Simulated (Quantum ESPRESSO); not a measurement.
# 1T-TaSe2, 1 layer: cutoff convergence, part 3 of 4

Wanted: the cheapest sound input for 1T-TaSe2, 1 layer, from a series that sets result against time.

Quantum ESPRESSO 7.5; plane-wave DFT, PBE, SG15 norm-conserving pseudopotentials.

So far. Step 4 (Self-consistent run: ecutwfc 60 Ry, ecutrho 240 Ry): Counted from each run's own zero (the Fermi level), the vacuum level differs from the first run's by +3 meV.

### Step 5. Ground state: ecutwfc 51 Ry, ecutrho 204 Ry

The input, c3.in:

```
&control
  prefix = 'c3'
  outdir = './out'
  pseudo_dir = './pseudo'
  calculation = 'scf'
  tprnfor = .true.
/
&system
  ibrav = 0
  nat = 3
  ntyp = 2
  ecutwfc = 51
  ecutrho = 204
  occupations = 'smearing'
  smearing = 'fd'
  degauss = 0.004
  assume_isolated = 'esm'
  esm_bc = 'bc1'
  nspin = 2
  starting_magnetization(2) = 0.17
/
&electrons
  conv_thr = 1e-07
  mixing_beta = 0.4
  electron_maxstep = 120
  mixing_mode = 'local-TF'
/
ATOMIC_SPECIES
  Se  78.9710  Se_ONCV_PBE-1.2.upf
  Ta  180.9479  Ta_ONCV_PBE-1.2.upf
CELL_PARAMETERS angstrom
  3.47000000000000 0.00000000000000 0.00000000000000
  -1.73500000000000 3.00510815113200 0.00000000000000
  0.00000000000000 0.00000000000000 20.76768717738969
ATOMIC_POSITIONS crystal
  Se  0.666666666667 0.333333333333 -0.090710321886
  Ta  0.000000000000 0.000000000000 0.000000000000
  Se  0.333333333333 0.666666666667 0.090710321886
K_POINTS automatic
  12 12 1 0 0 0
```

On the command line:

```console
$ OMP_NUM_THREADS=1 mpirun -n 4 pw.x -nk 4 -in c3.in > c3.out
```

What it wrote:

```text
[banner, memory and clock lines left out]
Program PWSCF v.7.5 starts
[...]
Message from routine setup:
[...]
number of electrons       =        39.00
     number of Kohn-Sham states=           24
     kinetic-energy cutoff     =      51.0000  Ry
     charge density cutoff     =     204.0000  Ry
[...]
number of k points=    19  Fermi-Dirac smearing, width (Ry)=  0.0040
[...]
Dense  grid:    71789 G-vectors     FFT dimensions: (  30,  30, 180)
[...]
negative rho (up, down):  1.866E-04 1.478E-04
     Starting wfcs are random
[...]
negative rho (up, down):  8.134E-05 3.664E-04
[...]
estimated scf accuracy    <       0.73329407 Ry
     total magnetization       =     0.63 Bohr mag/cell
     absolute magnetization    =     0.83 Bohr mag/cell
[...]
negative rho (up, down):  5.265E-04 8.097E-04
[...]
estimated scf accuracy    <       0.25495034 Ry
     total magnetization       =     0.53 Bohr mag/cell
     absolute magnetization    =     0.76 Bohr mag/cell
[...]
negative rho (up, down):  3.001E-05 5.311E-05
[...]
estimated scf accuracy    <       0.02007150 Ry
     total magnetization       =     0.40 Bohr mag/cell
     absolute magnetization    =     0.51 Bohr mag/cell
[...]
negative rho (up, down):  1.229E-06 2.732E-06
[...]
estimated scf accuracy    <       0.02385897 Ry
     total magnetization       =     0.26 Bohr mag/cell
     absolute magnetization    =     0.39 Bohr mag/cell
[...]
estimated scf accuracy    <       0.01248041 Ry
     total magnetization       =     0.26 Bohr mag/cell
     absolute magnetization    =     0.38 Bohr mag/cell
[...]
estimated scf accuracy    <       0.00503453 Ry
     total magnetization       =     0.09 Bohr mag/cell
     absolute magnetization    =     0.16 Bohr mag/cell
[...]
estimated scf accuracy    <       0.00432830 Ry
     total magnetization       =     0.08 Bohr mag/cell
     absolute magnetization    =     0.11 Bohr mag/cell
[...]
estimated scf accuracy    <       0.00116119 Ry
     total magnetization       =     0.08 Bohr mag/cell
     absolute magnetization    =     0.12 Bohr mag/cell
[...]
estimated scf accuracy    <       0.00061169 Ry
     total magnetization       =     0.06 Bohr mag/cell
     absolute magnetization    =     0.08 Bohr mag/cell
[...]
estimated scf accuracy    <       0.00059973 Ry
     total magnetization       =     0.06 Bohr mag/cell
     absolute magnetization    =     0.08 Bohr mag/cell
[...]
estimated scf accuracy    <       0.00266194 Ry
     total magnetization       =     0.01 Bohr mag/cell
     absolute magnetization    =     0.01 Bohr mag/cell
[...]
negative rho (up, down):  4.827E-06 2.560E-06
[...]
estimated scf accuracy    <       0.00262987 Ry
     total magnetization       =     0.00 Bohr mag/cell
     absolute magnetization    =     0.02 Bohr mag/cell
[...]
negative rho (up, down):  5.432E-07 2.311E-07
[...]
estimated scf accuracy    <       0.00058060 Ry
     total magnetization       =    -0.04 Bohr mag/cell
     absolute magnetization    =     0.05 Bohr mag/cell
[...]
negative rho (up, down):  1.226E-04 8.596E-05
[...]
estimated scf accuracy    <       0.00056303 Ry
     total magnetization       =    -0.04 Bohr mag/cell
     absolute magnetization    =     0.05 Bohr mag/cell
[...]
negative rho (up, down):  5.104E-06 2.187E-06
[...]
estimated scf accuracy    <       0.00196733 Ry
     total magnetization       =    -0.03 Bohr mag/cell
     absolute magnetization    =     0.04 Bohr mag/cell
[...]
negative rho (up, down):  1.656E-05 8.350E-06
[...]
estimated scf accuracy    <       0.00215161 Ry
     total magnetization       =    -0.02 Bohr mag/cell
     absolute magnetization    =     0.03 Bohr mag/cell
[...]
negative rho (up, down):  4.689E-05 2.365E-05
[...]
estimated scf accuracy    <       0.00216541 Ry
     total magnetization       =    -0.02 Bohr mag/cell
     absolute magnetization    =     0.03 Bohr mag/cell
[...]
negative rho (up, down):  3.155E-08 6.740E-09
[...]
estimated scf accuracy    <       0.00226007 Ry
     total magnetization       =    -0.03 Bohr mag/cell
     absolute magnetization    =     0.04 Bohr mag/cell
[...]
estimated scf accuracy    <       0.00138945 Ry
     total magnetization       =    -0.01 Bohr mag/cell
     absolute magnetization    =     0.02 Bohr mag/cell
[...]
negative rho (up, down):  9.716E-05 8.854E-05
[...]
estimated scf accuracy    <       0.00102729 Ry
     total magnetization       =    -0.01 Bohr mag/cell
     absolute magnetization    =     0.02 Bohr mag/cell
[...]
negative rho (up, down):  4.695E-05 4.429E-05
[...]
estimated scf accuracy    <       0.00120205 Ry
     total magnetization       =    -0.02 Bohr mag/cell
     absolute magnetization    =     0.02 Bohr mag/cell
[...]
negative rho (up, down):  5.546E-05 5.189E-05
[...]
estimated scf accuracy    <       0.00101364 Ry
     total magnetization       =    -0.01 Bohr mag/cell
     absolute magnetization    =     0.02 Bohr mag/cell
[...]
negative rho (up, down):  1.184E-07 1.252E-07
[...]
estimated scf accuracy    <       0.00101400 Ry
     total magnetization       =    -0.02 Bohr mag/cell
     absolute magnetization    =     0.02 Bohr mag/cell
[...]
negative rho (up, down):  2.033E-05 1.785E-05
[...]
estimated scf accuracy    <       0.00010980 Ry
     total magnetization       =     0.00 Bohr mag/cell
     absolute magnetization    =     0.01 Bohr mag/cell
[...]
negative rho (up, down):  4.579E-06 4.069E-06
[...]
estimated scf accuracy    <       0.00005982 Ry
     total magnetization       =     0.00 Bohr mag/cell
     absolute magnetization    =     0.00 Bohr mag/cell
[...]
negative rho (up, down):  3.170E-05 3.001E-05
[...]
estimated scf accuracy    <       0.00000804 Ry
     total magnetization       =     0.00 Bohr mag/cell
     absolute magnetization    =     0.00 Bohr mag/cell
[...]
negative rho (up, down):  1.827E-06 1.739E-06
[...]
estimated scf accuracy    <       0.00000753 Ry
     total magnetization       =     0.00 Bohr mag/cell
     absolute magnetization    =     0.00 Bohr mag/cell
[...]
negative rho (up, down):  3.731E-06 3.651E-06
[...]
estimated scf accuracy    <       0.00000332 Ry
     total magnetization       =     0.00 Bohr mag/cell
     absolute magnetization    =     0.00 Bohr mag/cell
[...]
negative rho (up, down):  2.295E-06 2.013E-06
[...]
estimated scf accuracy    <       0.00000401 Ry
     total magnetization       =     0.00 Bohr mag/cell
     absolute magnetization    =     0.00 Bohr mag/cell
[...]
negative rho (up, down):  2.110E-06 2.178E-06
[...]
estimated scf accuracy    <       0.00000243 Ry
     total magnetization       =     0.00 Bohr mag/cell
     absolute magnetization    =     0.00 Bohr mag/cell
[...]
the Fermi energy is    -4.8621 ev
!    total energy              =    -534.61425380 Ry
     estimated scf accuracy    <       0.00000004 Ry
     smearing contrib. (-TS)   =      -0.00177282 Ry
     internal energy E=F+TS    =    -534.61248098 Ry
[...]
one-electron contribution =    1023.55374285 Ry
     hartree contribution      =    -513.68919692 Ry
     xc contribution           =     -48.59035999 Ry
     ewald contribution        =    -995.88666693 Ry
     total magnetization       =     0.00 Bohr mag/cell
     absolute magnetization    =     0.00 Bohr mag/cell
     convergence has been achieved in  31 iterations
[...]
Total force =     0.123352     Total SCF correction =     0.000064
[...]
```

It took 2.8 min on 4 MPI ranks of Arm Neoverse V1, shared host; peak memory 0.59 GiB; 11 min of CPU time.

Read from the output:

- free energy: -7273.7975 eV
- energy at zero smearing: -7273.7854 eV
- site moments: 1.00e-4, 7.00e-4, 1.00e-4 μB
- vacuum line at the upper end of the cell, over the Fermi level: 4.862 eV

The program's own clock; routines nest. Time by routine:

```csv
routine,wall time (s),calls
PWSCF,169,1
electrons,167.2,1
c_bands,138,31
cegterg,122.4,320
h_psi,99.04,2294
fftw,85.95,65176
vloc_psi,82.44,2294
sum_band,12.64,31
mix_rho,12.18,31
add_vuspsi,8.3,2294
calbec,8.25,2334
h_psi:calbec,8,2294
ffts,7.15,3434
v_of_rho,3.92,32
```

Counted from each run's own zero (the Fermi level), the vacuum level differs from the first run's by +3 meV.

### Step 6. Self-consistent run: ecutwfc 42 Ry, ecutrho 168 Ry

c4.in is the input of step 5 with these lines changed:

```diff
@@ -1,3 +1,3 @@
 &control
-  prefix = 'c3'
+  prefix = 'c4'
   outdir = './out'
@@ -11,4 +11,4 @@
   ntyp = 2
-  ecutwfc = 51
-  ecutrho = 204
+  ecutwfc = 42
+  ecutrho = 168
   occupations = 'smearing'
```

On the command line:

```console
$ OMP_NUM_THREADS=1 mpirun -n 4 pw.x -nk 4 -in c4.in > c4.out
```

What it wrote:

```text
[banner, memory and clock lines left out]
Program PWSCF v.7.5 starts
[...]
Message from routine setup:
[...]
number of electrons       =        39.00
     number of Kohn-Sham states=           24
     kinetic-energy cutoff     =      42.0000  Ry
     charge density cutoff     =     168.0000  Ry
[...]
number of k points=    19  Fermi-Dirac smearing, width (Ry)=  0.0040
[...]
Dense  grid:    53879 G-vectors     FFT dimensions: (  27,  27, 162)
[...]
negative rho (up, down):  1.809E-04 1.466E-04
     Starting wfcs are random
[...]
negative rho (up, down):  5.883E-05 3.605E-04
[...]
estimated scf accuracy    <       0.69895762 Ry
     total magnetization       =     0.53 Bohr mag/cell
     absolute magnetization    =     0.77 Bohr mag/cell
[...]
negative rho (up, down):  4.442E-04 7.333E-04
[...]
estimated scf accuracy    <       0.24547291 Ry
     total magnetization       =     0.52 Bohr mag/cell
     absolute magnetization    =     0.76 Bohr mag/cell
[...]
negative rho (up, down):  1.979E-05 8.665E-05
[...]
estimated scf accuracy    <       0.02006508 Ry
     total magnetization       =     0.31 Bohr mag/cell
     absolute magnetization    =     0.44 Bohr mag/cell
[...]
negative rho (up, down):  2.069E-07 1.054E-06
[...]
estimated scf accuracy    <       0.02164414 Ry
     total magnetization       =     0.25 Bohr mag/cell
     absolute magnetization    =     0.37 Bohr mag/cell
[...]
estimated scf accuracy    <       0.00901126 Ry
     total magnetization       =     0.25 Bohr mag/cell
     absolute magnetization    =     0.36 Bohr mag/cell
[...]
estimated scf accuracy    <       0.00270669 Ry
     total magnetization       =     0.09 Bohr mag/cell
     absolute magnetization    =     0.15 Bohr mag/cell
[...]
estimated scf accuracy    <       0.00308477 Ry
     total magnetization       =     0.07 Bohr mag/cell
     absolute magnetization    =     0.10 Bohr mag/cell
[...]
estimated scf accuracy    <       0.00093459 Ry
     total magnetization       =     0.07 Bohr mag/cell
     absolute magnetization    =     0.11 Bohr mag/cell
[...]
estimated scf accuracy    <       0.00055227 Ry
     total magnetization       =     0.06 Bohr mag/cell
     absolute magnetization    =     0.08 Bohr mag/cell
[...]
estimated scf accuracy    <       0.00048522 Ry
     total magnetization       =     0.05 Bohr mag/cell
     absolute magnetization    =     0.07 Bohr mag/cell
[...]
negative rho (up, down):  3.783E-05 4.568E-05
[...]
estimated scf accuracy    <       0.00069161 Ry
     total magnetization       =    -0.02 Bohr mag/cell
     absolute magnetization    =     0.02 Bohr mag/cell
[...]
negative rho (up, down):  7.202E-05 7.094E-05
[...]
estimated scf accuracy    <       0.00034626 Ry
     total magnetization       =    -0.04 Bohr mag/cell
     absolute magnetization    =     0.04 Bohr mag/cell
[...]
negative rho (up, down):  3.096E-05 2.737E-05
[...]
estimated scf accuracy    <       0.00002520 Ry
     total magnetization       =    -0.03 Bohr mag/cell
     absolute magnetization    =     0.03 Bohr mag/cell
[...]
negative rho (up, down):  2.373E-05 1.966E-05
[...]
estimated scf accuracy    <       0.00004437 Ry
     total magnetization       =    -0.02 Bohr mag/cell
     absolute magnetization    =     0.02 Bohr mag/cell
[...]
negative rho (up, down):  2.822E-05 2.715E-05
[...]
estimated scf accuracy    <       0.00005455 Ry
     total magnetization       =    -0.02 Bohr mag/cell
     absolute magnetization    =     0.02 Bohr mag/cell
[...]
negative rho (up, down):  4.971E-06 3.374E-06
[...]
estimated scf accuracy    <       0.00003736 Ry
     total magnetization       =    -0.01 Bohr mag/cell
     absolute magnetization    =     0.01 Bohr mag/cell
[...]
negative rho (up, down):  5.176E-07 2.916E-07
[...]
estimated scf accuracy    <       0.00000194 Ry
     total magnetization       =    -0.00 Bohr mag/cell
     absolute magnetization    =     0.00 Bohr mag/cell
[...]
negative rho (up, down):  5.705E-08 5.100E-08
[...]
estimated scf accuracy    <       0.00000100 Ry
     total magnetization       =    -0.00 Bohr mag/cell
     absolute magnetization    =     0.00 Bohr mag/cell
[...]
the Fermi energy is    -4.8613 ev
!    total energy              =    -534.60500199 Ry
     estimated scf accuracy    <       0.00000007 Ry
     smearing contrib. (-TS)   =      -0.00177219 Ry
     internal energy E=F+TS    =    -534.60322980 Ry
[...]
one-electron contribution =    1023.59407419 Ry
     hartree contribution      =    -513.71510956 Ry
     xc contribution           =     -48.59552750 Ry
     ewald contribution        =    -995.88666692 Ry
     total magnetization       =    -0.00 Bohr mag/cell
     absolute magnetization    =     0.00 Bohr mag/cell
     convergence has been achieved in  19 iterations
[...]
Total force =     0.123718     Total SCF correction =     0.000222
[...]
```

Elapsed: 1.8 min, on 4 MPI ranks; peak memory 0.48 GiB; 7.3 min of CPU time.

This step gave:

- free energy: -7273.6716 eV
- energy at zero smearing: -7273.6595 eV
- Fermi energy: -4.861 eV
- site moments: 1.00e-4, -0.0019, 1.00e-4 μB
- vacuum line at the lower end of the cell, over the Fermi level: 4.861 eV
- vacuum line at the upper end of the cell, over the Fermi level: 4.861 eV

The program's own clock; routines nest. Time by routine:

```csv
routine,wall time (s),calls
PWSCF,108.5,1
electrons,107,1
c_bands,92.02,19
cegterg,82.17,200
h_psi,67.28,1942
fftw,59.32,49218
vloc_psi,57.43,1942
sum_band,6.7,19
mix_rho,6.18,19
add_vuspsi,4.94,1942
calbec,4.89,1982
h_psi:calbec,4.71,1942
ffts,4.06,1948
v_of_rho,1.97,20
```

Counted from each run's own zero (the Fermi level), the vacuum level differs from the first run's by +2 meV.

### Step 7. SCF with pw.x: ecutwfc 33 Ry, ecutrho 132 Ry

c5.in is the input of step 6 with these lines changed:

```diff
@@ -1,3 +1,3 @@
 &control
-  prefix = 'c4'
+  prefix = 'c5'
   outdir = './out'
@@ -11,4 +11,4 @@
   ntyp = 2
-  ecutwfc = 42
-  ecutrho = 168
+  ecutwfc = 33
+  ecutrho = 132
   occupations = 'smearing'
```

On the command line:

```console
$ OMP_NUM_THREADS=1 mpirun -n 4 pw.x -nk 4 -in c5.in > c5.out
```

What it wrote:

```text
[banner, memory and clock lines left out]
Program PWSCF v.7.5 starts
[...]
Message from routine setup:
[...]
number of electrons       =        39.00
     number of Kohn-Sham states=           24
     kinetic-energy cutoff     =      33.0000  Ry
     charge density cutoff     =     132.0000  Ry
[...]
number of k points=    19  Fermi-Dirac smearing, width (Ry)=  0.0040
[...]
Dense  grid:    37289 G-vectors     FFT dimensions: (  24,  24, 144)
[...]
negative rho (up, down):  1.917E-03 1.366E-03
     Starting wfcs are random
[...]
negative rho (up, down):  1.078E-03 1.188E-03
[...]
estimated scf accuracy    <       0.82689539 Ry
     total magnetization       =     0.54 Bohr mag/cell
     absolute magnetization    =     0.78 Bohr mag/cell
[...]
negative rho (up, down):  1.343E-03 1.489E-03
[...]
estimated scf accuracy    <       0.32886412 Ry
     total magnetization       =     0.51 Bohr mag/cell
     absolute magnetization    =     0.76 Bohr mag/cell
[...]
negative rho (up, down):  2.974E-04 4.433E-04
[...]
estimated scf accuracy    <       0.02839673 Ry
     total magnetization       =     0.31 Bohr mag/cell
     absolute magnetization    =     0.38 Bohr mag/cell
[...]
negative rho (up, down):  7.161E-05 1.023E-04
[...]
estimated scf accuracy    <       0.02634656 Ry
     total magnetization       =     0.22 Bohr mag/cell
     absolute magnetization    =     0.34 Bohr mag/cell
[...]
estimated scf accuracy    <       0.00861044 Ry
     total magnetization       =     0.23 Bohr mag/cell
     absolute magnetization    =     0.34 Bohr mag/cell
[...]
estimated scf accuracy    <       0.00102529 Ry
     total magnetization       =     0.10 Bohr mag/cell
     absolute magnetization    =     0.16 Bohr mag/cell
[...]
estimated scf accuracy    <       0.00170653 Ry
     total magnetization       =     0.06 Bohr mag/cell
     absolute magnetization    =     0.09 Bohr mag/cell
[...]
estimated scf accuracy    <       0.00035439 Ry
     total magnetization       =     0.07 Bohr mag/cell
     absolute magnetization    =     0.10 Bohr mag/cell
[...]
estimated scf accuracy    <       0.00047539 Ry
     total magnetization       =     0.04 Bohr mag/cell
     absolute magnetization    =     0.05 Bohr mag/cell
[...]
estimated scf accuracy    <       0.00036310 Ry
     total magnetization       =     0.04 Bohr mag/cell
     absolute magnetization    =     0.05 Bohr mag/cell
[...]
estimated scf accuracy    <       0.00010511 Ry
     total magnetization       =    -0.00 Bohr mag/cell
     absolute magnetization    =     0.01 Bohr mag/cell
[...]
estimated scf accuracy    <       0.00005270 Ry
     total magnetization       =    -0.02 Bohr mag/cell
     absolute magnetization    =     0.02 Bohr mag/cell
[...]
negative rho (up, down):  1.462E-06 1.498E-06
[...]
estimated scf accuracy    <       0.00003558 Ry
     total magnetization       =    -0.00 Bohr mag/cell
     absolute magnetization    =     0.01 Bohr mag/cell
[...]
negative rho (up, down):  1.542E-07 1.496E-07
[...]
estimated scf accuracy    <       0.00002697 Ry
     total magnetization       =    -0.01 Bohr mag/cell
     absolute magnetization    =     0.01 Bohr mag/cell
[...]
estimated scf accuracy    <       0.00001671 Ry
     total magnetization       =    -0.00 Bohr mag/cell
     absolute magnetization    =     0.01 Bohr mag/cell
[...]
estimated scf accuracy    <       0.00000131 Ry
     total magnetization       =     0.00 Bohr mag/cell
     absolute magnetization    =     0.00 Bohr mag/cell
[...]
estimated scf accuracy    <       0.00000067 Ry
     total magnetization       =     0.00 Bohr mag/cell
     absolute magnetization    =     0.00 Bohr mag/cell
[...]
estimated scf accuracy    <       0.00000015 Ry
     total magnetization       =     0.00 Bohr mag/cell
     absolute magnetization    =     0.00 Bohr mag/cell
[...]
the Fermi energy is    -4.9112 ev
!    total energy              =    -534.10832694 Ry
     estimated scf accuracy    <       0.00000007 Ry
     smearing contrib. (-TS)   =      -0.00176003 Ry
     internal energy E=F+TS    =    -534.10656691 Ry
[...]
one-electron contribution =    1025.11386765 Ry
     hartree contribution      =    -514.79976723 Ry
     xc contribution           =     -48.53400042 Ry
     ewald contribution        =    -995.88666693 Ry
     total magnetization       =     0.00 Bohr mag/cell
     absolute magnetization    =     0.00 Bohr mag/cell
     convergence has been achieved in  19 iterations
[...]
Total force =     0.128596     Total SCF correction =     0.000138
[...]
```

Elapsed: 62 s, on 4 MPI ranks; peak memory 0.39 GiB; 4.2 min of CPU time.

This step gave:

- free energy: -7266.9140 eV
- energy at zero smearing: -7266.9020 eV
- Fermi energy: -4.911 eV
- vacuum line at the lower end of the cell, over the Fermi level: 4.911 eV
- vacuum line at the upper end of the cell, over the Fermi level: 4.911 eV

The program's own clock; routines nest. Time by routine:

```csv
routine,wall time (s),calls
PWSCF,61.96,1
electrons,60.97,1
c_bands,51.95,19
cegterg,45.62,200
h_psi,35.92,1705
fftw,30.11,46036
vloc_psi,29.57,1705
mix_rho,3.86,19
sum_band,3.78,19
calbec,3.17,1745
add_vuspsi,3.16,1705
h_psi:calbec,3.06,1705
ffts,2.28,2070
v_of_rho,1.29,20
```

Counted from each run's own zero (the Fermi level), the vacuum level differs from the first run's by +52 meV.

(Continued in part 4 of 4.)

[Logs are printed without paths, hosts, clocks, repeated set-up lines and the standing remarks that a program may print on its own settings, such as how far it seeks lower states.]

[Hosts, paths, dates, database ids (printed as entryN), source tags and the programs' standing remarks are cut or masked in the printed files.]

[Maps of the electrostatic potential energy from the unnamed code leave out the sawtooth potential of an applied field or a dipole correction, so their vacuum need not be flat; planar profiles and work functions include it.]
